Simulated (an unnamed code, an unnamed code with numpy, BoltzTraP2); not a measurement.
# NaCuI2 (invented, CuAu-ordered zincblende type): deformation potentials from strained cells, part 2 of 2

Aim: how do the band edges of NaCuI2 (invented, CuAu-ordered zincblende type) move and split under small strains? The cell was relaxed beforehand at this level; its volume lies 9.3 % under that of the starting entry.

unnamed code; DFT PBEsol, scalar-relativistic, plane waves, PAW.

So far. Step 5 (Strained cell: uniform, -0.5 %): The pressure is 0.36 GPa.

## (8) Strained cell: along z, +0.5 %

A stretch along z gives the potentials and stresses for that axis.

The cell differs from the one that the last finished run ended in (a 4.364 → 4.386 Å, c 6.961 → 6.996 Å).

File input.yaml:

```yaml
crystal:
  lattice:
    - [4.3857668084, 0.0, 0.0]
    - [0.0, 4.3857668084, 0.0]
    - [0.0, 0.0, 6.9959945272]
  atoms:
    - { symbol: Na, position: [0.0, 0.0, 0.0] }
    - { symbol: Cu, position: [0.5, 0.5, 0.5] }
    - { symbol: I, position: [0.0, 0.5, 0.2991321932] }
    - { symbol: I, position: [0.5, 0.0, 0.7008678068] }
kpoints:
  mp_grid: { grid: [6, 6, 4] }
hamiltonian:
  xc: pbesol
scf:
  occupations: { method: gaussian, width: 0.01 }
  n_extra_bands: 8
output:
  forces: true
  stress: true
  eigenvalues: true
  eigenstates: { kpoints: [[0.0, 0.0, 0.0], [0.0, 0.0, 0.0]] }
  write_potential: true
  volumetric_format: npy
relax:
  adjacent_minimum: "off"
  f_tol: 0.002
  max_steps: 30
```

The run is started by

```console
> dft run input.yaml --threads 2 --pin off --max-ram 5120MiB --backend cpu --events-out ev --progress --plain --runs-dir out
```

Numbers of over 12 decimals in the logs are rounded to 6 here.

Log:

```text
[...]
Crystal: 4 atoms, lattice volume = 134.568 Å³
Basis set: ecut = 420 eV, 2663 PW (Γ), exchange–correlation on 60×60×96 points (8 copies of the dense FFT grid, shifted against one another)
Bands: 39, of which v1, the nominal top of the filled ones, is band 31 counted from 1 (30 counted from 0)
Symmetry: 8 space group operations
[...]
k-point 29: bands = [... 27 lower, 3.7022, 3.7022, 3.9394, 4.1185, 9.3240, 9.3240, 9.7717, 10.5053, ... 4 higher]
--- Relaxed structure (3 steps of the walk, 3 accepted, 0 SCFs on fresh bases) ---
  F+E_penalty+E_count = -22931.64358558 eV   max|allowed force component| = 3.205e-5 eV/Å
  atoms:
    - { symbol: Na, position: [0, 0, 0] }
    - { symbol: Cu, position: [0.5, 0.5, 0.500000] }
    - { symbol: I, position: [0, 0.5, 0.299445] }
    - { symbol: I, position: [0.5, 0, 0.700555] }
[key lines of the parts left out:]
SCF converged after 5 iterations
Free energy (F): -22931.643586 eV
Fermi energy:    5.778114 eV
P = ⅓ Tr σ = -0.1257 GPa (-1.257 kbar)
```

Elapsed: 20 s, on 2 threads of Arm Neoverse V2, shared host; peak memory 0.45 GiB; 39 s of CPU time.

From the run's Fermi level; bands 1 to 31 are filled. Levels at the listed points:

```csv
k1,k2,k3,band 29 (eV),band 30 (eV),band 31 (eV),band 32 (eV),band 33 (eV),band 34 (eV)
0,0,0,-0.8906,-0.8168,-0.8168,0.8168,2.352,3.189
0,0,0,-0.8906,-0.8168,-0.8168,0.8168,2.352,3.189
```

## (9) Strained cell: along z, -0.5 %

The opposite sign, so that central differences cancel the even orders.

The cell differs from the one that the last finished run ended in (c 6.996 → 6.926 Å).

input.yaml: that of step 8 with these lines changed.

```diff
@@ -4,3 +4,3 @@
     - [0.0, 4.3857668084, 0.0]
-    - [0.0, 0.0, 6.9959945272]
+    - [0.0, 0.0, 6.9263826414]
   atoms:
```

Log:

```text
[...]
Crystal: 4 atoms, lattice volume = 133.229 Å³
Basis set: ecut = 420 eV, 2663 PW (Γ), exchange–correlation on 60×60×96 points (8 copies of the dense FFT grid, shifted against one another)
Bands: 39, of which v1, the nominal top of the filled ones, is band 31 counted from 1 (30 counted from 0)
Symmetry: 8 space group operations
[...]
k-point 29: bands = [... 27 lower, 3.7681, 3.7681, 4.0144, 4.1966, 9.4394, 9.4394, 9.9274, 10.6412, ... 4 higher]
--- Relaxed structure (3 steps of the walk, 3 accepted, 0 SCFs on fresh bases) ---
  F+E_penalty+E_count = -22931.64358384 eV   max|allowed force component| = 2.819e-6 eV/Å
  atoms:
    - { symbol: Na, position: [0, 0.0, 0.0] }
    - { symbol: Cu, position: [0.5, 0.5, 0.5] }
    - { symbol: I, position: [0, 0.5, 0.298824] }
    - { symbol: I, position: [0.5, 0.0, 0.701176] }
[key lines of the parts left out:]
SCF converged after 5 iterations
Free energy (F): -22931.643584 eV
Fermi energy:    5.880418 eV
P = ⅓ Tr σ = 0.1258 GPa (1.258 kbar)
```

Elapsed: 20 s, on 2 threads; peak memory 0.45 GiB; 39 s of CPU time.

From the run's Fermi level; bands 1 to 31 are filled. Levels at the listed points:

```csv
k1,k2,k3,band 29 (eV),band 30 (eV),band 31 (eV),band 32 (eV),band 33 (eV),band 34 (eV)
0,0,0,-0.8934,-0.8339,-0.8339,0.8338,2.318,3.162
0,0,0,-0.8934,-0.8339,-0.8339,0.8338,2.318,3.162
```

## (10) Deformation potentials

Levels of different cells share no zero. Differences between bands need none; single edges are taken against the potential at the nuclei and a deep semicore band.

This step: DFT PBEsol, scalar-relativistic, plane waves, PAW (unnamed code with numpy post-processing).

Numbers from this step:

| Property | Result |
| --- | --- |
| modulus for uniform scaling (Voigt) | 23.3 GPa |
| conduction volume potential | -4.246 eV, from the deepest semicore band |
| valence volume potential | -2.193 eV, from the deepest semicore band |
| longitudinal constants | 36.6, 36.6, 35 GPa, along x, y and z of the run's Cartesian frame, ions relaxed |
| bulk modulus | 22.9 GPa |
| volume deformation potential of the gap | -2.053 eV, dE_gap/dlnV |

Central differences at +-0.005; hydro per unit volume strain; mean over a degenerate set; potential at the nuclei: smooth potential under a Gaussian of 0.2 Å, mean over atoms; neither reference gives absolute potentials; axial rows are left out, since a level close to the edge can cross it under strain. Deformation, by row:

```csv
strain,band,point,kx (Å⁻¹),ky (Å⁻¹),kz (Å⁻¹),"dE/d(strain), from the electrostatic potential at the nuclei (eV)",the same from the deepest semicore band (eV),lowest branch less the mean (eV),highest branch less the mean (eV)
hydro,conduction,Γ,0,0,0,-2.796,-4.246,-,-
hydro,valence,Γ,0,0,0,-0.743,-2.193,0,0
```

One per cent more volume, by uniform scaling, moves the gap of 1.65 eV by -21 meV.

## (11) Summary of results

```json
{
  "modulus for uniform scaling (Voigt)": "23.3 GPa",
  "conduction volume potential": "-4.246 eV, from the deepest semicore band",
  "valence volume potential": "-2.193 eV, from the deepest semicore band",
  "longitudinal constants": "36.6, 36.6, 35 GPa, along x, y and z of the run's Cartesian frame, ions relaxed",
  "bulk modulus": "22.9 GPa",
  "volume deformation potential of the gap": "-2.053 eV, dE_gap/dlnV"
}
```

**Reading.** The gap changes by -2.05 eV per unit of uniform volume strain; no pressure coefficient is given, since the simple scheme used here fails for monoclinic and triclinic cells, for very soft cells and where levels near the edge can cross. Uniform shrinking of the cell opens the gap. Differences between bands need no reference. Shifts of a single edge depend on the reference, and neither one used here is absolute. Spin–orbit coupling is left out, which can shift and split bands of the heavier elements. The structure was built on a prototype and is not known to exist; its stability against other structures was not tested.

[Launcher and loader lines and one remark on files are left out of these logs.]

[Logs are printed without paths, hosts, clocks, repeated set-up lines and the standing remarks that a program may print on its own settings, such as how far it seeks lower states.]

[Hosts, paths, dates, database ids (printed as entryN), source tags and the programs' standing remarks are cut or masked in the printed files.]
